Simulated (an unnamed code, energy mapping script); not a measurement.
# EuSe in the rock-salt structure: energy mapping under PBE+U (6 eV)

Aim: the exchange couplings of EuSe in the rock-salt structure from the energies of a few collinear orders, and the ordering temperature that they give.

Method: PBE with U = 6 eV on Eu f, ortho-atomic projectors; plane waves, U on orthogonalised atomic orbitals unless named otherwise, collinear spin, no spin–orbit coupling, in the unnamed code.

## Step 1: Set-up

It takes space group Fm-3m (No. 225, cubic). The conventional cell has a = 6.235 Å, b = 6.235 Å, c = 6.235 Å, α = 90.00°, β = 90.00°, γ = 90.00°. Nearest to Eu lie 6 Se at 3.12 Å. Nearest to Se lie 6 Eu at 3.12 Å. rocksalt prototype, lattice guessed from radii. Farther neighbours and most contacts between anions are not listed.

This cell was built for the study (rocksalt prototype, lattice guessed from radii), not taken from an experiment; the compound need not form in this structure.

The cell was relaxed beforehand in the unnamed code under PBE with U = 6 eV on Eu f, ortho-atomic projectors, from parallel moments.

A Hubbard U penalises fractional filling of the shell. It raises the cost of virtual hops to the neighbours, so couplings that rest on such hops usually weaken.

## Step 2: A first run with parallel moments

One run in the crystal's own cell, under PBE with U = 5.4 eV on Eu f, ortho-atomic projectors, shows which elements keep a moment. Transition or f elements with 0.3 μB or more enter the spin model; moments induced on other atoms do not.

The input, input.yaml:

```yaml
crystal:
  lattice:
    - [0.0, 3.117378743, 3.117378743]
    - [3.117378743, 0.0, 3.117378743]
    - [3.117378743, 3.117378743, 0.0]
  atoms:
    - { symbol: Eu, position: [0.0, 0.0, 0.0], spin: 7.0 }
    - { symbol: Se, position: [0.5, 0.5, 0.5] }
magnetization:
  spin_polarized: true
kpoints:
  mp_grid: { grid: [7, 7, 7] }
hamiltonian:
  xc: pbe
  hubbard:
    sites: [{ species: Eu, l: f, u_eff: 5.4 }]
    projectors: ortho-atomic
scf:
  occupations: { method: fermi_dirac, width: 0.05 }
output:
  eigenvalues: true
```

Command:

```console
$ dft run input.yaml --threads 4 --pin off --max-ram 8192MiB --backend cpu --events-out ev --progress --plain --runs-dir out
```

Numbers of over 12 decimals in the logs are rounded to 6 here.

The program printed:

```text
Engine: dft, aarch64-unknown-linux-gnu
Pseudopotentials: kind: paw
Pseudopotential: Eu, paw, valence charge 17, recommended cutoff 420 eV (normal), Eu.paw
Pseudopotential: Se, paw, valence charge 16, recommended cutoff 420 eV (normal), Se.paw
Functional definition: PBE
  parameter kappa = 0.804
  parameter beta = 0.066725
  exchange = pbe_x(kappa = kappa, mu = beta*pi^2/3)
  correlation = pbe_c(beta = beta)
Crystal: 2 atoms, lattice volume = 60.590 Å³
Basis set: ecut = 420 eV, 1243 PW (Γ)
Bands: 27, of which v1, the nominal top of the filled ones, is band 17 counted from 1 (16 counted from 0)
Symmetry: 48 space group operations
Space group: Fm-3m (ITA 225), of the structure as read, at distance tolerance 3.9e-5 Å
Magnetic group: BNS 225.116 (UNI 1618), of the structure as read, at distance tolerance 3.9e-5 Å
k-points: 20 of 343
Non-local potential: Eu, projectors of the file, l = 0: 3, l = 1: 2, l = 2: 2, l = 3: 3
Non-local potential: Se, projectors of the file, l = 0: 2, l = 1: 2, l = 2: 3, l = 3: 1
PAW form: soft (Blöchl's): semilocal exchange-correlation on the pseudo side does not see the compensation charge
PAW one-centre angular grid: Eu, 590 points (default); XC on 64 Gauss nodes
PAW one-centre angular grid: Se, 590 points (default); XC on 64 Gauss nodes
Initial density: superposition of atomic densities (chi_scale 0.1, normalization cell)
Initial wavefunctions: pseudopotential atomic-orbital guess
Functional: x = pbe(κ = 0.804, μ = 0.219515), c = pbe(β = 0.066725)
SCF iter   1: F=—  HF=-14237.899739 eV  |F-HF|=—  |Δ(HF+E_count)|=         —  Δρ=5.42e-2 (↑5.42e-2 ↓3.03e-2)  dr2=1.98e0  dr2_m=5.49e-1  M=6.985 μB ∫|m|=7.069 μB  β_m=0.30  ethr=3.10e-3  ⟨swp⟩=6.1  Hψ=4642  notcnv=0  defer=2
preconditioner: auto → Kerker (q_TF=auto, 2.466 Å⁻¹)  [metal: Δε(μ)=0.014 eV  Ē_g=14.156 eV  σ=0.050 eV  W_gap=0.07  n_scr=14 (ndim 8)  ℏωp=21.9 eV  f_vac=0.000  D(μ)=0.37/eV (n_scr^D=0)]
spin=Collinear: Kerker preconditioning applied to the charge; magnetization (m = ρ↑ − ρ↓) channel mixes plain (no charge-response kernel on spin).
SCF iter   2: F=—  HF=-14238.141200 eV  |F-HF|=—  |Δ(HF+E_count)|=   2.41e-1  Δρ=3.44e-2 (↑3.44e-2 ↓2.11e-2)  dr2=9.20e-1  dr2_m=2.36e-1  M=7.000 μB ∫|m|=7.100 μB  β_m=0.49  ethr=3.10e-3  ⟨swp⟩=3.0  Hψ=2141  notcnv=0
preconditioner: auto → none  [insulator: Δε(μ)=0.418 eV  Ē_g=14.036 eV  σ=0.050 eV  W_gap=0.97  n_scr=14 (ndim 8)  ℏωp=21.9 eV  f_vac=0.000  D(μ)=0.02/eV (n_scr^D=0)  ε∞_Penn≈3.4]
SCF iter   3: F=—  HF=-14239.181927 eV  |F-HF|=—  |Δ(HF+E_count)|=    1.04e0  Δρ=1.16e-2 (↑1.16e-2 ↓5.23e-3)  dr2=9.42e-2  dr2_m=2.20e-2  M=7.000 μB ∫|m|=7.134 μB  β_m=0.66  ethr=2.79e-3  ⟨swp⟩=2.9  Hψ=2305  notcnv=0
[...]
preconditioner: auto → none  [insulator: Δε(μ)=0.804 eV  Ē_g=13.779 eV  σ=0.050 eV  W_gap=1.00  n_scr=14 (ndim 8)  ℏωp=21.9 eV  f_vac=0.024  D(μ)=0.00/eV (n_scr^D=0)  ε∞_Penn≈3.5]
SCF iter   2: F=—  HF=-14239.403575 eV  |F-HF|=—  |Δ(HF+E_count)|=   7.07e-5  Δρ=1.99e-4 (↑1.99e-4 ↓7.87e-5)  dr2=3.67e-5  dr2_m=3.23e-6  M=7.000 μB ∫|m|=7.133 μB  β_m=0.30  ethr=1.50e-7  ⟨swp⟩=2.0  Hψ=1984  notcnv=0
SCF iter   3: F=—  HF=-14239.403550 eV  |F-HF|=—  |Δ(HF+E_count)|=   2.43e-5  Δρ=2.61e-5 (↑2.58e-5 ↓2.61e-5)  dr2=1.57e-6  dr2_m=2.05e-8  M=7.000 μB ∫|m|=7.133 μB  β_m=0.34  ethr=1.11e-7  ⟨swp⟩=2.0  Hψ=1740  notcnv=0
SCF iter   4: F=—  HF=-14239.403549 eV  |F-HF|=—  |Δ(HF+E_count)|=   1.39e-6  Δρ=1.10e-5 (↑1.10e-5 ↓8.36e-6)  dr2=1.41e-7  dr2_m=2.05e-8  M=7.000 μB ∫|m|=7.133 μB  β_m=0.38  ethr=4.75e-9  ⟨swp⟩=2.0  Hψ=1740  notcnv=0
SCF iter   5: F=-14239.403549 eV  HF=-14239.403549 eV  |F-HF|=8.53e-8  |Δ(HF+E_count)|=   1.26e-7  Δρ=7.97e-6 (↑7.97e-6 ↓4.71e-6)  dr2=4.93e-8  dr2_m=1.27e-8  M=7.000 μB ∫|m|=7.133 μB  ethr=3.03e-10  ⟨swp⟩=4.3  Hψ=3335  notcnv=0
SCF 1 converged in 5 iterations: F = -14239.403549 eV  dr2 = 4.93e-8
[...]
SCF converged after 11 iterations (6 of them in the search for the orbital order of the open f shells)
Magnetization: 7.0000 μB (20.0000 up, 13.0000 down)
Absolute magnetization: 7.1294 μB (∫|ρ↑−ρ↓|, with the PAW one-centre terms)
Spin contamination: 0.0088 ħ² per cell (⟨S²⟩ above its minimum at these occupations)
Per-site moments (μB) at R_I (Å): [(6.905343, 1.285919), (-0.062496, 1.285919)]
Free energy (F): -14239.403549 eV
Harris-Foulkes:  -14239.403549 eV  (|F-HF|=8.53e-8)
Internal energy: -14239.403545 eV  (E = F + TS)
E sigma→0 (E₀):  -14239.403547 eV
Entropy (-TS):   -0.000004 eV (-0.002 meV/atom)
Fermi energy:    9.508088 eV
--- Per-component energies (eV) ---
  E_band       = -391.268017
  E_kinetic    = 468.503147
  E_local      = -4460.591444  (includes V_loc(G=0)·N_el)
  E_nonlocal   = -113.825935
  E_hartree    = 2021.455892
  E_xc         = -281.310022
  E_vxc        = -300.939257  (∫ρ·V_xc dr)
  E_hubbard    = 0.126384  (on-site DFT+U / exact-exchange correction)
  E_vhub       = -18.572913  (the Hubbard potential's part of the band-sum identity)
  E_paw        = -8303.659546  (= ΣΔE_a)
  E_vpaw       = -8.745267  (= ΣTr[D̂ρ^β])
  E_aug_tail   = -0.000604  (compensation charges beyond the density's cutoff)
  E_ewald      = -3570.101416
  E_smearing   = -0.000004  (= −TS)
  E_closure    = -0.000000  (closes the sum)
  Σ components = -14239.403549   (vs F -14239.403549, Δ=0.00e0)
--- Band table (eV; the first three rows and the last of 40) ---
  k-point 0 ↑: bands = [... 13 lower, 8.0683, 8.2093, 8.2093, 8.2093, 9.1317, 9.1317, 9.1317, 10.8618, ... 6 higher]
  k-point 1 ↑: bands = [... 13 lower, 8.0792, 8.1869, 8.1869, 8.2101, 8.6248, 8.8079, 8.8079, 11.4329, ... 6 higher]
  k-point 2 ↑: bands = [... 13 lower, 8.0997, 8.1424, 8.1424, 8.2119, 8.2983, 8.3842, 8.3842, 11.8680, ... 6 higher]
  k-point 19 ↓: bands = [... 13 lower, 12.3334, 13.3641, 14.4944, 15.0363, 15.6611, 17.1984, 17.6939, 17.8897, ... 6 higher]
Occupation matrices written to <dir>
```

The job ended after 6.3 s (4 threads of Arm Neoverse N1, shared host; peak memory 0.39 GiB; 19 s of CPU time).

Reading the cycles: dr2 is the Hartree energy of the density residual (eV), the measure of convergence; HF is the Harris–Foulkes estimate of the energy, which meets the free energy F at convergence.

Spin moment in the sphere by atom:

```tsv
atom	spin moment in the sphere (μB)
Eu1	6.91
Se2	-0.06
```

The run ends ferromagnetic; Eu carries the moments.

## Step 3: A run to fix the orbital filling

A corrected shell can settle in several orbital fillings. One parallel run, with an occupation width a fifth wider than the orders use, therefore is to supply the occupation matrices. All orders start from them.

input.yaml, the sections that differ from step 2:

```yaml
hamiltonian:
  xc: pbe
  hubbard:
    sites: [{ species: Eu, l: f, u_eff: 6.0 }]
    projectors: ortho-atomic
scf:
  occupations: { method: fermi_dirac, width: 0.06 }
# crystal, magnetization, kpoints, output: as in step 2
```

The program printed:

```text
[...]
Crystal: 2 atoms, lattice volume = 60.590 Å³
Basis set: ecut = 420 eV, 1243 PW (Γ)
Bands: 27, of which v1, the nominal top of the filled ones, is band 17 counted from 1 (16 counted from 0)
Symmetry: 48 space group operations
[...]
k-points: 20 of 343
[...]
SCF iter   1: F=—  HF=-14237.812066 eV  |F-HF|=—  |Δ(HF+E_count)|=         —  Δρ=5.68e-2 (↑5.68e-2 ↓3.03e-2)  dr2=2.15e0  dr2_m=5.79e-1  M=6.996 μB ∫|m|=7.083 μB  β_m=0.30  ethr=3.10e-3  ⟨swp⟩=5.9  Hψ=4615  notcnv=0  defer=7
[...]
SCF iter   4: F=-14239.390050 eV  HF=-14239.390050 eV  |F-HF|=9.84e-8  |Δ(HF+E_count)|=   9.70e-8  Δρ=9.70e-6 (↑9.70e-6 ↓7.76e-6)  dr2=1.20e-8  dr2_m=4.07e-8  M=7.000 μB ∫|m|=7.133 μB  ethr=1.64e-10  ⟨swp⟩=1.4  Hψ=2773  notcnv=0
SCF 1 converged in 4 iterations: F = -14239.390050 eV  dr2 = 1.20e-8
[...]
SCF converged after 11 iterations (7 of them in the search for the orbital order of the open f shells)
an eigenvalue changed by more than its tolerance at an iteration that met the thresholds in force, so the SCF went on 1 time: the last check found none over its tolerance
Magnetization: 7.0000 μB (20.0000 up, 13.0000 down)
Absolute magnetization: 7.1295 μB (∫|ρ↑−ρ↓|, with the PAW one-centre terms)
[...]
Per-site moments (μB) at R_I (Å): [(6.908906, 1.285919), (-0.062556, 1.285919)]
Free energy (F): -14239.390050 eV
[...]
Internal energy: -14239.390042 eV  (E = F + TS)
E sigma→0 (E₀):  -14239.390046 eV
Entropy (-TS):   -0.000007 eV (-0.004 meV/atom)
Fermi energy:    9.452827 eV
[...]
--- Band table (eV; the first three rows and the last of 40) ---
  k-point 0 ↑: bands = [... 13 lower, 7.8075, 7.9488, 7.9488, 7.9488, 9.0207, 9.0207, 9.0207, 10.8668, ... 6 higher]
  k-point 1 ↑: bands = [... 13 lower, 7.8192, 7.9269, 7.9269, 7.9496, 8.4485, 8.6712, 8.6712, 11.4377, ... 6 higher]
  k-point 2 ↑: bands = [... 13 lower, 7.8413, 7.8829, 7.8829, 7.9515, 8.0570, 8.1788, 8.1788, 11.8710, ... 6 higher]
  k-point 19 ↓: bands = [... 13 lower, 12.3389, 13.3727, 14.5007, 15.0445, 15.6718, 17.2135, 17.8755, 18.1267, ... 6 higher]
Occupation matrices written to <dir>
```

The job ended after 9.7 s (4 threads; peak memory 0.39 GiB).

Numbers from this step:

- final state: ferromagnetic
- electrons in the corrected shells: 6.975 e
- largest moment: 6.909 μB

## Step 4: Order 1: parallel, cell A of 4 atoms

The parallel order is the zero of energy for this cell and mesh.

The input, input.yaml:

```yaml
crystal:
  lattice:
    - [0.0, -3.117378743, -3.117378743]
    - [-3.117378743, 0.0, -3.117378743]
    - [3.117378743, 3.117378743, -6.234757486]
  atoms:
    - { symbol: Eu, position: [0.5, 0.5, 0.5], spin: 7.0 }
    - { symbol: Eu, position: [0.0, 0.0, 0.0], spin: 7.0 }
    - { symbol: Se, position: [0.75, 0.75, 0.75] }
    - { symbol: Se, position: [0.25, 0.25, 0.25] }
magnetization:
  spin_polarized: true
kpoints:
  mp_grid: { grid: [7, 7, 7] }
hamiltonian:
  xc: pbe
  hubbard:
    sites:
      - { species: Eu, l: f, u_eff: 6.0 }
      - { site: 0, l: f, u_eff: 6.0, starting_ns: [{ spin: up, occupation_matrix: eu1_major }, { spin: down, occupation_matrix: eu1_minor }] }
      - { site: 1, l: f, u_eff: 6.0, starting_ns: [{ spin: up, occupation_matrix: eu1_major }, { spin: down, occupation_matrix: eu1_minor }] }
    projectors: ortho-atomic
    occupation_matrices:
      eu1_major:
        matrix:
          - [0.994, 0.0, 0.0, 0.0, 0.0, 0.0, 0.0]
          - [0.0, 0.995, 0.0, 0.0, 0.0, 0.001, 0.0]
          - [0.0, 0.0, 0.995, 0.0, 0.0, 0.0, -0.001]
          - [0.0, 0.0, 0.0, 0.996, 0.0, 0.0, 0.0]
          - [0.0, 0.0, 0.0, 0.0, 0.996, 0.0, 0.0]
          - [0.0, 0.001, 0.0, 0.0, 0.0, 0.995, 0.0]
          - [0.0, 0.0, -0.001, 0.0, 0.0, 0.0, 0.995]
      eu1_minor:
        matrix:
          - [0.002, 0.0, 0.0, 0.0, 0.0, 0.0, 0.0]
          - [0.0, 0.001, 0.0, 0.0, 0.0, -0.001, 0.0]
          - [0.0, 0.0, 0.001, 0.0, 0.0, 0.0, 0.001]
          - [0.0, 0.0, 0.0, 0.001, 0.0, 0.0, 0.0]
          - [0.0, 0.0, 0.0, 0.0, 0.001, 0.0, 0.0]
          - [0.0, -0.001, 0.0, 0.0, 0.0, 0.002, 0.0]
          - [0.0, 0.0, 0.001, 0.0, 0.0, 0.0, 0.002]
scf:
  occupations: { method: fermi_dirac, width: 0.05 }
output:
  eigenvalues: true
  write_density: true
  write_potential: true
  elf: true
  volumetric_format: npy
```

The program printed:

```text
Warning: crystal.symmetry: narrowed to the stabiliser of the occupation matrices — unitary ops 24 → 8; lowered by the specified shells (site 0, l: f), (site 1, l: f); largest admitted image defect 1.3e-15, smallest excluded 5.9e-4 — at a rounding scale rather than a splitting's, so precision (not physics) most likely lowered the group: (i) a fixed point transcribed at too few decimals — re-emit the block at full precision (to 7 decimals or more, rounded to nearest) from a symmetrised source (a converged report's `n_mat` / `n_mat_spinor`) (of a frozen-density pass: in the run whose state it reads); [rest of the remark cut]
[...]
Crystal: 4 atoms, lattice volume = 121.179 Å³
Basis set: ecut = 420 eV, 2413 PW (Γ)
Bands: 48, of which v1, the nominal top of the filled ones, is band 33 counted from 1 (32 counted from 0)
Symmetry: 8 space group operations
k-points: 100 of 343
[...]
Starting moments: Σ|m| = 14 μB on 2 of 4 sites
[...]
SCF iter   1: F=—  HF=-28475.187415 eV  |F-HF|=—  |Δ(HF+E_count)|=         —  Δρ=2.67e-1 (↑2.67e-1 ↓1.99e-1)  dr2=5.89e0  dr2_m=6.01e1  M=14.000 μB ∫|m|=14.600 μB  β_m=1.00  ethr=3.10e-3  ⟨swp⟩=6.0  Hψ=33965  notcnv=0  defer=9
[...]
spin=Collinear: Resta preconditioning applied to the charge; magnetization (m = ρ↑ − ρ↓) channel mixes plain (no charge-response kernel on spin).
SCF iter   2: F=—  HF=-28461.277522 eV  |F-HF|=—  |Δ(HF+E_count)|=    1.39e1  Δρ=4.80e-2 (↑4.80e-2 ↓2.09e-2)  dr2=1.48e0  dr2_m=1.17e0  M=14.000 μB ∫|m|=14.385 μB  β_m=1.00  ethr=3.10e-3  ⟨swp⟩=4.2  Hψ=22602  notcnv=0  defer=913
[...]
SCF iter   5: F=—  HF=-28475.985302 eV  |F-HF|=—  |Δ(HF+E_count)|=    3.62e0  Δρ=5.66e-3 (↑2.71e-3 ↓5.66e-3)  dr2=1.41e-2  dr2_m=1.80e-2  M=14.000 μB ∫|m|=14.279 μB  β_m=0.30  ethr=3.26e-5  ⟨swp⟩=3.0  Hψ=19465  notcnv=0  defer=897
[...]
spin-set hold released at iteration 5 (site moments contracting): the magnetisation degrees of freedom join the quasi-Newton model from the next iteration; the mixer history was flushed
SCF iter   6: F=—  HF=-28477.238967 eV  |F-HF|=—  |Δ(HF+E_count)|=    1.25e0  Δρ=5.64e-3 (↑3.57e-3 ↓5.64e-3)  dr2=6.40e-3  dr2_m=2.28e-2  M=14.000 μB ∫|m|=14.272 μB  β_m=0.62  ethr=2.13e-5  ⟨swp⟩=4.1  Hψ=18578  notcnv=0  defer=905
[...]
SCF iter  13: F=-28478.780543 eV  HF=-28478.780543 eV  |F-HF|=1.38e-9  |Δ(HF+E_count)|=   1.18e-7  Δρ=1.48e-6 (↑1.48e-6 ↓1.06e-6)  dr2=4.32e-9  dr2_m=1.04e-9  M=14.000 μB ∫|m|=14.267 μB  ethr=1.52e-10  ⟨swp⟩=14.5  Hψ=44936  notcnv=0
SCF 1 converged in 13 iterations: F = -28478.780543 eV  dr2 = 4.32e-9
[...]
SCF converged after 13 iterations
Magnetization: 14.0000 μB (40.0000 up, 26.0000 down)
Absolute magnetization: 14.2592 μB (∫|ρ↑−ρ↓|, with the PAW one-centre terms)
[...]
Per-site moments (μB) at R_I (Å): [(6.908890, 1.285919), (6.908890, 1.285919), (-0.062602, 1.285919), (-0.062602, 1.285919)]
Free energy (F): -28478.780543 eV
[...]
Internal energy: -28478.780541 eV  (E = F + TS)
E sigma→0 (E₀):  -28478.780542 eV
Entropy (-TS):   -0.000002 eV (-0.000 meV/atom)
Fermi energy:    9.456756 eV
[...]
--- Specified on-site occupations, and those of the state reported ---
  electrons in the specified blocks: 13.9520 specified, 13.9502 found
  site 0 (l=f) ↓: largest change of an orbital's occupation 0.0010; electrons 0.0100 specified, 0.0093 found; spectral distance 0.0008
[...]
site 1 (l=f) ↑: largest change of an orbital's occupation 0.0003; electrons 6.9660 specified, 6.9658 found; spectral distance 0.0003
[...]
--- Band table (eV; the first three rows and the last of 200) ---
  k-point 0 ↑: bands = [... 29 lower, 7.8423, 7.9215, 7.9215, 7.9460, 7.9485, 7.9486, 7.9486, 7.9529, ... 11 higher]
  k-point 1 ↑: bands = [... 29 lower, 7.8484, 7.9427, 7.9427, 7.9458, 7.9458, 7.9488, 7.9526, 7.9529, ... 11 higher]
  k-point 2 ↑: bands = [... 29 lower, 7.8631, 7.9267, 7.9268, 7.9493, 7.9520, 7.9831, 8.0272, 8.0272, ... 11 higher]
  k-point 99 ↓: bands = [... 29 lower, 13.9777, 14.2791, 14.5652, 15.1506, 15.5217, 15.6246, 15.7386, 16.2175, ... 11 higher]
Occupation matrices written to <dir>
```

Elapsed: 92 s, on 4 threads; peak memory 1.2 GiB; 4.5 min of CPU time.

Spin moment in the sphere by atom:

```tsv
atom	spin moment in the sphere (μB)
Eu1	6.91
Eu2	6.91
Se3	-0.06
Se4	-0.06
```

The run ends ferromagnetic.

Spin density in the ac plane at fractional y = 0.000, with atoms of Eu within 0.2 Å of it.

Values in e/Å³, 24 rows by 14 columns, each cell a mean:
```
11  7  1  0  0  0  0  0  0  0  0  0  1  6
 3  2  1  0  0  0  0  0  0  0  0  0  0  1
 0  0  0  0  0  0  0  0  0  0  0  0  0  0
 0  0  0  0  0  0  0  0  0  0  0  0  0  0
 0  0  0  0  0  0  0  0  0  0  0  0  0  0
 0  0  0  0  0  0  0  0  0  0  0  0  0  0
 0  0  0  0  0  0  0  0  0  0  0  0  0  0
 0  0  0  0  0  0  0  0  0  0  0  0  0  0
 0  0  0  0  0  0  0  0  0  0  0  0  0  0
 0  0  0  0  0  0  0  0  0  0  0  0  0  0
 0  0  0  0  0  0  0  0  0  0  0  0  0  0
 0  0  0  0  0  0  0  0  0  0  0  0  0  0
 0  0  0  0  0  0  0  0  0  0  0  0  0  0
 0  0  0  0  0  0  0  0  0  0  0  0  0  0
 0  0  0  0  0  0  0  0  0  0  0  0  0  0
 0  0  0  0  0  0  0  0  0  0  0  0  0  0
 0  0  0  0  0  0  0  0  0  0  0  0  0  0
 0  0  0  0  0  0  0  0  0  0  0  0  0  0
 0  0  0  0  0  0  0  0  0  0  0  0  0  0
 0  0  0  0  0  0  0  0  0  0  0  0  0  0
 0  0  0  0  0  0  0  0  0  0  0  0  0  0
 1  0  0  0  0  0  0  0  0  0  0  0  1  1
 7  2  0  0  0  0  0  0  0  0  0  0  2  7
15  7  1  0  0  0  0  0  0  0  0  0  3 11
```
Columns run along a (4.4 Å), rows up along c (7.6 Å). Atoms in or near the plane, at fractional coordinates: Eu at (0.00, 0.00).

ELF in the ac plane at fractional y = 0.000, with atoms of Eu within 0.2 Å of it. It is the smooth field of the valence electrons, not physical close to the nuclei.

Ten even steps from '_' (0.03) to '@' (0.80), each cell a mean:
```
::**@@##::____..____..##@@**
%%@@@@**::__::----..__--%%@@
%%%%##==....++####++::..--##
--==--....--##@@@@@@##--....
________..**@@@@@@@@@@##--__
________--##@@@@@@@@@@@@##--
::____..--##@@@@@@@@@@@@%%**
--______::**%%@@@@@@@@@@%%##
::______..--**%%@@@@@@@@%%**
..________..--++########**==
____________..::--======--::
______....______..........__
__..::----::....____________
::==++******++--..__________
--**%%%%@@%%%%##==..______..
==##@@@@@@@@@@%%##==..____..
==##@@@@@@@@@@@@%%++::____..
::**%%@@@@@@@@@@@@**::______
__::**@@@@@@@@@@%%++..______
..__::**%%@@@@@@##::__..::::
**--..::++%%%%%%==....==**##
@@%%++....==++==::__--##@@@@
**@@%%--____....____==@@@@**
__**@@**..__________--%%%%::
```
Columns run along a (4.4 Å), rows up along c (7.6 Å). Atoms in or near the plane, at fractional coordinates: Eu at (0.00, 0.00).

(Part 1 of 3 ends here.)

[Logs and program files are shortened in this print: banners, set-up blocks, solver, clock and traceback lines can be left out without a mark of their own.]

[Logs are printed without paths, hosts, clocks, repeated set-up lines and the standing remarks that a program may print on its own settings, such as how far it seeks lower states.]

[Hosts, paths, dates, database ids (printed as entryN), source tags and the programs' standing remarks are cut or masked in the printed files.]

[Where a cell is said to come from a database of computed structures, the database is the Materials Project.]
